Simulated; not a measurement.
## 1T-HgI2 monolayer in a perpendicular field

Wanted: the out-of-plane response of the 1T-HgI2 monolayer. A positive field points along +c.

Program: an electronic-structure code. Level of theory: plane-wave DFT, PBE-D3(BJ), built-in PAW. Results are calculated unless marked as measured.

**1. Set-up**

The cell holds 3 atoms: 2 I and 1 Hg. Cell: a = 3.708 Å, b = 3.708 Å, c = 37.371 Å, α = 90.0°, β = 90.0°, γ = 120.0°. Vacuum lies along c.

**2. Relaxation**

The starting cell is a guess, so the in-plane lattice and the atoms are relaxed first, with the slab cut off from its images along the normal.

input.yaml

```yaml
crystal:
  lattice:
    - [3.707964, 0.0, 0.0]
    - [-1.853982, 3.2111910203, 0.0]
    - [0.0, 0.0, 37.3710547087]
  atoms:
    - { symbol: I, position: [0.6666666667, 0.3333333333, 0.4575733849] }
    - { symbol: Hg, position: [0.0, 0.0, 0.5] }
    - { symbol: I, position: [0.3333333333, 0.6666666667, 0.5424266151] }
  periodic: [true, true, false]
kpoints:
  mp_grid: { grid: [12, 12, 1] }
hamiltonian:
  xc: pbe
  dispersion: d3bj
scf:
  occupations: { method: fermi_dirac, width: 0.05 }
  convergence: { dr2_threshold: 1.0e-09 }
relax:
  f_tol: 0.004
  max_steps: 90
  cell: {}
output:
  write_potential: true
  write_density: true
  volumetric_format: npy
```

On the command line:

```console
$ dft run input.yaml --threads 2 --pin off --max-ram 3072MiB --backend cpu --events-out ev --progress --plain --runs-dir out
```

Numbers of over 12 decimals in the logs are rounded to 6 here.

What it wrote:

```text
Warning: relax.cell: scf.convergence.dr2_threshold = 1e-9 eV is looser than the 1.72933904621e-10 eV advised for a relaxation that steers and ends on the stress (1e-10 eV for each atom of the cell: 3, times the square of relax.cell.stress_2d_tol = 0.05 N/m over 13.2 Å (the atoms' height at the walk's start and 5 Å past either face), 3.796e-2 GPa, over a crystal's default 0.05). What an SCF threshold leaves in a stress goes as its square root, and in the free energy as the threshold itself, and one threshold admits the most on a small cell: [figures from the program's tests cut] Set scf.convergence.dr2_threshold to 1.72933904621e-10 eV or tighter. [rest of the remark cut]
Engine: dft, x86_64-unknown-linux-gnu
Pseudopotentials: kind: paw
Pseudopotential: I, paw, valence charge 17, recommended cutoff 420 eV (normal), I.paw
Pseudopotential: Hg, paw, valence charge 20, recommended cutoff 420 eV (normal), Hg.paw
Functional definition: PBE
  parameter kappa = 0.804
  parameter beta = 0.066725
  exchange = pbe_x(kappa = kappa, mu = beta*pi^2/3)
  correlation = pbe_c(beta = beta)
Crystal: 3 atoms, lattice volume = 444.976 Å³
Basis set: ecut = 420 eV, 8741 PW (Γ), exchange–correlation on 50×50×500 points (8 copies of the dense FFT grid, shifted against one another)
Bands: 33, of which v1, the nominal top of the filled ones, is band 27 counted from 1 (26 counted from 0)
Symmetry: 12 space group operations
Space group: P-3m1 (ITA 164), of the structure as read, at distance tolerance 7.6e-5 Å
k-points: 19 of 144
Non-local potential: I, projectors of the file, l = 0: 2, l = 1: 2, l = 2: 2, l = 3: 2
Non-local potential: Hg, projectors of the file, l = 0: 3, l = 1: 2, l = 2: 2, l = 3: 1
PAW form: soft (Blöchl's): semilocal exchange-correlation on the pseudo side does not see the compensation charge
PAW one-centre angular grid: I, 590 points (default); XC on 64 Gauss nodes
PAW one-centre angular grid: Hg, 590 points (default); XC on 64 Gauss nodes
Initial density: superposition of atomic densities (neutral atoms: chi_scale 0, normalization atom), corrected by the library's trained network
Initial wavefunctions: pseudopotential atomic-orbital guess
Functional: x = pbe(κ = 0.804, μ = 0.219515), c = pbe(β = 0.066725)
SCF iter   1: F=—  HF=-28838.127201 eV  |F-HF|=—  |Δ(HF+E_count)|=         —  Δρ=6.72e-4  dr2=1.94e-3  ethr=1.77e-3  ⟨swp⟩=20.9  Hψ=5436  notcnv=0  defer=11
preconditioner: auto → Resta (q_TF=auto, 1.920 Å⁻¹)  ε∞=1.6  [insulator: Δε(μ)=0.993 eV  Ē_g=11.780 eV  σ=0.050 eV  W_gap=1.00  n_scr=22 (ndim 8)  ℏωp=9.0 eV  f_vac=0.805  D(μ)=0.00/eV (n_scr^D=0)  ε∞_Penn≈1.6  vacuum switching on, ρ_ref=1.0e-2 e/Å³]
SCF iter   2: F=—  HF=-28838.132048 eV  |F-HF|=—  |Δ(HF+E_count)|=   4.85e-3  Δρ=3.93e-4  dr2=4.86e-4  ethr=3.59e-6  ⟨swp⟩=4.5  Hψ=2122  notcnv=0  defer=25
SCF iter   3: F=—  HF=-28838.132860 eV  |F-HF|=—  |Δ(HF+E_count)|=   8.12e-4  Δρ=1.38e-4  dr2=7.29e-5  ethr=9.00e-7  ⟨swp⟩=3.7  Hψ=1447  notcnv=0  defer=25
SCF iter   4: F=—  HF=-28838.132876 eV  |F-HF|=—  |Δ(HF+E_count)|=   1.60e-5  Δρ=4.36e-5  dr2=8.90e-6  ethr=1.35e-7  ⟨swp⟩=3.6  Hψ=1423  notcnv=0  defer=25
SCF iter   5: F=—  HF=-28838.132887 eV  |F-HF|=—  |Δ(HF+E_count)|=   1.14e-5  Δρ=2.06e-5  dr2=6.25e-6  ethr=1.65e-8  ⟨swp⟩=3.4  Hψ=1298  notcnv=0  defer=25
SCF iter   6: F=—  HF=-28838.132894 eV  |F-HF|=—  |Δ(HF+E_count)|=   7.14e-6  Δρ=5.76e-6  dr2=9.24e-8  ethr=1.16e-8  ⟨swp⟩=3.8  Hψ=1282  notcnv=0  defer=25
SCF iter   7: F=—  HF=-28838.132860 eV  |F-HF|=—  |Δ(HF+E_count)|=   3.45e-5  Δρ=9.69e-7  dr2=4.61e-9  ethr=1.71e-10  ⟨swp⟩=3.4  Hψ=1412  notcnv=0  defer=26
SCF iter   8: F=-28838.132860 eV  HF=-28838.132860 eV  |F-HF|=3.46e-9  |Δ(HF+E_count)|=   1.11e-8  Δρ=1.75e-7  dr2=1.03e-10  ethr=1.85e-12  ⟨swp⟩=13.5  Hψ=4814  notcnv=0
SCF 1 converged in 8 iterations: F = -28838.132860 eV  dr2 = 1.03e-10
  greatest PAW one-centre occupation: 1.000 electrons in one spin orbital (limit 2), on the Hg atom at site 1 (counted from 0), in its partial waves of l = 0
relax step   1: F+E_penalty+E_count = -28838.13285996 eV  Δ(F+E_penalty+E_count) = +0.000e0 eV  max|allowed force component| = 4.510e0 eV/Å  Δτ_max = 0.0000 Å  P = +21.810 N/m  Ω = 444.976 Å³  fix = [c, alpha, beta]  reactions: c +0.000 N/m  (8 SCF iters, accepted)
Crystal: 3 atoms, lattice volume = 455.783 Å³
Basis set: ecut = 420 eV, 8993 PW (Γ), exchange–correlation on 50×50×500 points (8 copies of the dense FFT grid, shifted against one another)
Initial density: handed on by an earlier stage of this run
Initial wavefunctions: those handed on with the density
iter 1 solved again at ethr=4.41e-5 eV; its pass at ethr=3.10e-3 eV (dr2=2.38e-2 eV) is discarded
SCF iter   1: F=—  HF=-28839.616234 eV  |F-HF|=—  |Δ(HF+E_count)|=         —  Δρ=3.14e-3  dr2=2.43e-2  ethr=4.41e-5  ⟨swp⟩=4.1  Hψ=5117  notcnv=0
preconditioner: auto → Resta (q_TF=auto, 1.912 Å⁻¹)  ε∞=1.6  [insulator: Δε(μ)=0.755 eV  Ē_g=11.235 eV  σ=0.050 eV  W_gap=1.00  n_scr=22 (ndim 8)  ℏωp=8.9 eV  f_vac=0.795  D(μ)=0.00/eV (n_scr^D=0)  ε∞_Penn≈1.6  vacuum switching on, ρ_ref=9.2e-3 e/Å³]
SCF iter   2: F=—  HF=-28839.611762 eV  |F-HF|=—  |Δ(HF+E_count)|=   4.47e-3  Δρ=1.51e-3  dr2=4.20e-3  ethr=4.41e-5  ⟨swp⟩=2.8  Hψ=1067  notcnv=0
SCF iter   3: F=—  HF=-28839.612060 eV  |F-HF|=—  |Δ(HF+E_count)|=   2.98e-4  Δρ=4.93e-4  dr2=1.50e-3  ethr=7.79e-6  ⟨swp⟩=2.9  Hψ=1106  notcnv=0
SCF iter   4: F=—  HF=-28839.611876 eV  |F-HF|=—  |Δ(HF+E_count)|=   1.84e-4  Δρ=1.47e-4  dr2=1.08e-4  ethr=2.78e-6  ⟨swp⟩=3.1  Hψ=1123  notcnv=0
SCF iter   5: F=—  HF=-28839.611881 eV  |F-HF|=—  |Δ(HF+E_count)|=   5.37e-6  Δρ=4.89e-5  dr2=7.24e-6  ethr=2.00e-7  ⟨swp⟩=3.1  Hψ=1067  notcnv=0
SCF iter   6: F=—  HF=-28839.611884 eV  |F-HF|=—  |Δ(HF+E_count)|=   2.72e-6  Δρ=8.52e-6  dr2=2.64e-7  ethr=1.34e-8  ⟨swp⟩=3.3  Hψ=1123  notcnv=0
SCF iter   7: F=—  HF=-28839.611846 eV  |F-HF|=—  |Δ(HF+E_count)|=   3.83e-5  Δρ=1.71e-6  dr2=9.66e-9  ethr=4.88e-10  ⟨swp⟩=3.5  Hψ=1260  notcnv=0
SCF iter   8: F=-28839.611846 eV  HF=-28839.611846 eV  |F-HF|=6.11e-10  |Δ(HF+E_count)|=   2.01e-8  Δρ=3.34e-7  dr2=4.26e-10  ethr=1.85e-12  ⟨swp⟩=13.1  Hψ=4817  notcnv=0
SCF 2 converged in 8 iterations: F = -28839.611846 eV  dr2 = 4.26e-10
relax step   2: F+E_penalty+E_count = -28839.61184572 eV  Δ(F+E_penalty+E_count) = -1.479e0 eV  max|allowed force component| = 1.827e0 eV/Å  Δτ_max = 0.1920 Å  P = +12.357 N/m  Ω = 455.783 Å³  energy of the carried Pulay correction = -4.694e-4 eV  fix = [c, alpha, beta]  reactions: c +0.000 N/m  (8 SCF iters, accepted)
Crystal: 3 atoms, lattice volume = 500.730 Å³
[...]
relax step   8: F+E_penalty+E_count = -28840.68582723 eV  Δ(F+E_penalty+E_count) = -2.365e-2 eV  max|allowed force component| = 1.433e-4 eV/Å  Δτ_max = 0.0000 Å  P = +0.479 N/m  Ω = 577.768 Å³  fix = [c, alpha, beta]  reactions: c +0.000 N/m  stress off target by 4.79e-1 N/m on what of the cell is left free  SCF on the basis re-selected at this cell (its energy is not comparable with the rows above)  (7 SCF iters)
relax step   9: F+E_penalty+E_count = -28840.69078095 eV  Δ(F+E_penalty+E_count) = -4.954e-3 eV  max|allowed force component| = 7.316e-4 eV/Å  Δτ_max = 0.0153 Å  P = +0.202 N/m  Ω = 586.971 Å³  energy of the carried Pulay correction = -2.678e-4 eV  fix = [c, alpha, beta]  reactions: c +0.000 N/m  (7 SCF iters, accepted)
relax step  10: F+E_penalty+E_count = -28840.69179094 eV  Δ(F+E_penalty+E_count) = -1.010e-3 eV  max|allowed force component| = 6.547e-3 eV/Å  Δτ_max = 0.0134 Å  P = +0.017 N/m  Ω = 594.111 Å³  energy of the carried Pulay correction = -4.787e-4 eV  fix = [c, alpha, beta]  reactions: c +0.000 N/m  (7 SCF iters, accepted)
relax step  11: F+E_penalty+E_count = -28840.69179614 eV  Δ(F+E_penalty+E_count) = -5.200e-6 eV  max|allowed force component| = 2.024e-4 eV/Å  Δτ_max = 0.0011 Å  P = +0.001 N/m  Ω = 594.271 Å³  energy of the carried Pulay correction = -4.834e-4 eV  fix = [c, alpha, beta]  reactions: c +0.000 N/m  (4 SCF iters, accepted)
iter 1 solved again at ethr=6.74e-7 eV; its pass at ethr=3.10e-3 eV (dr2=3.64e-4 eV) is discarded
SCF iter   1: F=—  HF=-28840.674871 eV  |F-HF|=—  |Δ(HF+E_count)|=         —  Δρ=2.40e-4  dr2=8.99e-6  ethr=6.74e-7  ⟨swp⟩=5.3  Hψ=6871  notcnv=0
preconditioner: auto → Resta (q_TF=auto, 1.829 Å⁻¹)  ε∞=1.6  [insulator: Δε(μ)=1.356 eV  Ē_g=10.353 eV  σ=0.050 eV  W_gap=1.00  n_scr=74 (ndim 8)  ℏωp=7.8 eV  f_vac=0.801  D(μ)=0.00/eV (n_scr^D=0)  ε∞_Penn≈1.6  vacuum switching on, ρ_ref=7.8e-3 e/Å³]
SCF iter   2: F=—  HF=-28840.686265 eV  |F-HF|=—  |Δ(HF+E_count)|=   1.14e-2  Δρ=1.20e-4  dr2=2.33e-6  ethr=1.67e-8  ⟨swp⟩=3.9  Hψ=1331  notcnv=0
SCF iter   3: F=—  HF=-28840.691397 eV  |F-HF|=—  |Δ(HF+E_count)|=   5.13e-3  Δρ=3.30e-5  dr2=6.14e-7  ethr=4.31e-9  ⟨swp⟩=3.6  Hψ=1208  notcnv=0
SCF iter   4: F=—  HF=-28840.692169 eV  |F-HF|=—  |Δ(HF+E_count)|=   7.72e-4  Δρ=6.56e-6  dr2=8.33e-8  ethr=1.14e-9  ⟨swp⟩=4.1  Hψ=1499  notcnv=0  defer=2
SCF iter   5: F=—  HF=-28840.692228 eV  |F-HF|=—  |Δ(HF+E_count)|=   5.97e-5  Δρ=1.51e-6  dr2=3.16e-9  ethr=1.54e-10  ⟨swp⟩=3.3  Hψ=1303  notcnv=0  defer=4
iter 6 met the thresholds in force, and the SCF goes on: an eigenvalue changes by 29.92 meV, over its tolerance of 1.03 meV (output.eigenvalues, Limitations)
SCF iter   6: F=-28840.692237 eV  HF=-28840.692236 eV  |F-HF|=9.29e-7  |Δ(HF+E_count)|=   7.20e-6  Δρ=3.96e-7  dr2=3.40e-10  ethr=1.85e-12  ⟨swp⟩=29.3  Hψ=5482  notcnv=0
iter 7 met the thresholds in force, and the SCF goes on: an eigenvalue changes by 9.97 meV, over its tolerance of 1.01 meV (output.eigenvalues, Limitations)
SCF iter   7: F=-28840.692237 eV  HF=-28840.692236 eV  |F-HF|=1.04e-7  |Δ(HF+E_count)|=   8.26e-7  Δρ=8.63e-8  dr2=2.38e-11  ethr=1.00e-12  ⟨swp⟩=11.7  Hψ=3995  notcnv=0
Mixer restart at iter 7: flushing history
SCF iter   8: F=-28840.692237 eV  HF=-28840.692237 eV  |F-HF|=1.46e-11  |Δ(HF+E_count)|=   1.03e-7  Δρ=2.22e-8  dr2=5.05e-12  ethr=1.00e-12  ⟨swp⟩=9.9  Hψ=3480  notcnv=0
the search or the solves at the SCF's close seem to have found levels that the self-consistency loop had missed (the run counts 1). By its estimate they hold under 1e-12 electrons; where the run keeps them, the occupations were computed again with them
SCF 12 converged in 8 iterations: F = -28840.692237 eV  dr2 = 5.05e-12
relax step  12: F+E_penalty+E_count = -28840.69223656 eV  Δ(F+E_penalty+E_count) = -4.404e-4 eV  max|allowed force component| = 1.551e-4 eV/Å  Δτ_max = 0.0000 Å  P = -0.003 N/m  Ω = 594.271 Å³  fix = [c, alpha, beta]  reactions: c -0.000 N/m  stress off target by 2.93e-3 N/m on what of the cell is left free  SCF on the basis re-selected at this cell (its energy is not comparable with the rows above)  (8 SCF iters)
basis re-selected at this cell: Δ(F+E_penalty+E_count) = -4.404e-4 eV, ΔP = -0.004 N/m vs the last step (what re-selecting the basis moved, of the pressure what is left beyond the Pulay correction that the steps carried, after the strain that the cell walked since its last selection, with what the two solves' SCF thresholds leave and, on support functions, any second-order correction that the steps lacked; it is no m [...]
WARN: The output density's exchange-correlation potential varies sharply where the density is thin. Do not read a vacuum level from v_tot or v_xc, or from such a field of the output density. On a cell that repeats whose density bears no net charge and no dipole along the vacuum's axis use v_es (v_loc + v_h of the components); under efield.dipole_correction with no amplitude use v_es + v_field, which holds any externa [...]
SCF converged after 8 iterations
an eigenvalue changed by more than its tolerance at an iteration that met the thresholds in force, so the SCF went on 2 times, its first undamped step at iteration 7: the last check found none over its tolerance
Free energy (F): -28840.692237 eV
Harris-Foulkes:  -28840.692237 eV  (|F-HF|=1.46e-11)
Internal energy: -28840.692236 eV  (E = F + TS)
E sigma→0 (E₀):  -28840.692236 eV
Entropy (-TS):   -0.000000 eV (-0.000 meV/atom)
Fermi energy:    -5.360030 eV
--- Per-component energies (eV) ---
  E_band       = -1934.580485
  E_kinetic    = 979.178070
  E_local      = -133618.225551  (includes V_loc(G=0)·N_el)
  E_nonlocal   = -108.164485
  E_hartree    = 66300.816071
  E_xc         = -474.777466
  E_vxc        = -517.060318  (∫ρ·V_xc dr)
  E_paw        = -19575.982675  (= ΣΔE_a)
  E_vpaw       = -1271.941368  (= ΣTr[D̂ρ^β])
  E_aug_tail   = 0.000927  (compensation charges beyond the density's cutoff)
  E_ewald      = 57657.209280
  E_disp       = -0.746407  (pairwise vdW)
  E_smearing   = -0.000000  (= −TS)
  E_closure    = 0.000000  (closes the sum)
  Σ components = -28840.692237   (vs F -28840.692237, Δ=0.00e0)
--- Forces (eV/Å), atoms counted from 1 ---
  atom   1  I      0.00000000    -0.00000000    -0.00015514
  atom   2  Hg     0.00000000     0.00000000     0.00000000
  atom   3  I      0.00000000     0.00000000     0.00015514
  max |Σ_I F_I| component: 6.94e-18 eV/Å
--- 2D stress c σ (N/m, compression-positive) ---
       -0.002927      -0.000000      -0.000000
       -0.000000      -0.002927       0.000000
       -0.000000       0.000000      -0.000000
  P = ½ c Tr σ = -0.0029 N/m
--- Band table (eV; the first three rows and the last of 19) ---
  k-point 0: bands = [... 23 lower, -6.6025, -6.6025, -6.0553, -6.0553, -4.2339, -1.7039, -0.4120, -0.3679, ... 2 higher]
  k-point 1: bands = [... 23 lower, -6.8628, -6.6686, -6.2819, -6.0777, -4.0622, -1.4219, -0.5238, -0.3551, ... 2 higher]
  k-point 2: bands = [... 23 lower, -7.1000, -6.8488, -6.7392, -6.1289, -3.8607, -1.0986, -0.4787, -0.1962, ... 2 higher]
  k-point 18: bands = [... 23 lower, -8.3792, -8.2418, -6.6981, -6.6981, -4.1651, -0.1992, -0.1992, 1.2730, ... 2 higher]
  the weakly bound empty levels are not read free of the cell's end (no_gap_told)
--- Relaxed structure (10 steps of the walk, 10 accepted, 2 SCFs on fresh bases) ---
  F+E_penalty+E_count = -28840.69223656 eV   max|allowed force component| = 1.551e-4 eV/Å   (the final SCF, on the basis selected at the relaxed cell)
  cell:  # Å, volume = 594.2712 Å³
    - [4.285084, 0, 0]
    - [-2.142542, 3.710992, 0]
    - [0, 0, 37.3710547087]
  atoms:
    - { symbol: I, position: [0.666667, 0.333333, 0.452889] }
    - { symbol: Hg, position: [0, 0, 0.5] }
    - { symbol: I, position: [0.333333, 0.666667, 0.547111] }
```

Wall time 33 s (2 threads of AMD EPYC 9R45, shared host); peak memory 0.96 GiB.

Relaxation path:

```tsv
step	energy less that of the first step (eV)	largest force component (eV/Å)	volume (Å³)
1	0.0000	4.5103	444.98
2	-1.4790	1.8273	455.78
3	-2.2198	0.6866	500.73
4	-2.4886	0.1920	547.72
5	-2.5289	0.0324	574.83
6	-2.5293	0.0079	577.94
7	-2.5293	0.0004	577.77
8*	-2.5530	0.0001	577.77
9	-2.5579	0.0007	586.97
10	-2.5589	0.0065	594.11
11	-2.5589	0.0002	594.27
12*	-2.5594	0.0002	594.27
```

Relaxation steps marked * repeat the geometry before them on a plane-wave basis chosen anew for their cell, so energy and pressure can jump there.

Forces are held to the 12 operations that the run works with; a distortion that breaks them can't arise in this run.

```tsv
cell as run	before	after	change
a (Å)	3.708	4.285	+15.6 %
b (Å)	3.708	4.285	+15.6 %
```

The atoms that moved most (Å, along periodic axes as changes of fractional coordinates times the final cell, across vacuum about the mean position):

```tsv
atom	dx	dy	dz	length
I1	0.000	0.000	-0.175	0.175
I3	0.000	0.000	0.175	0.175
```

The relaxed structure:

```xyz
3
Lattice="4.2851 0.0000 0.0000 -2.1425 3.7110 0.0000 0.0000 0.0000 37.3711" Properties=species:S:1:pos:R:3
I     2.1425    1.2370   16.9249
Hg    0.0000    0.0000   18.6855
I     0.0000    2.4740   20.4461
```

The lattice constant a goes from 3.708 to 4.285 Å.

[end of part 1 of 2]

[Logs are printed without paths, hosts, clocks, repeated set-up lines and the standing remarks that a program may print on its own settings, such as how far it seeks lower states.]

[Hosts, paths, dates, database ids (printed as entryN), source tags and the programs' standing remarks are cut or masked in the printed files.]

[Maps of the electrostatic potential energy from the program leave out the sawtooth potential of an applied field or a dipole correction, so their vacuum need not be flat; planar profiles and work functions include it.]
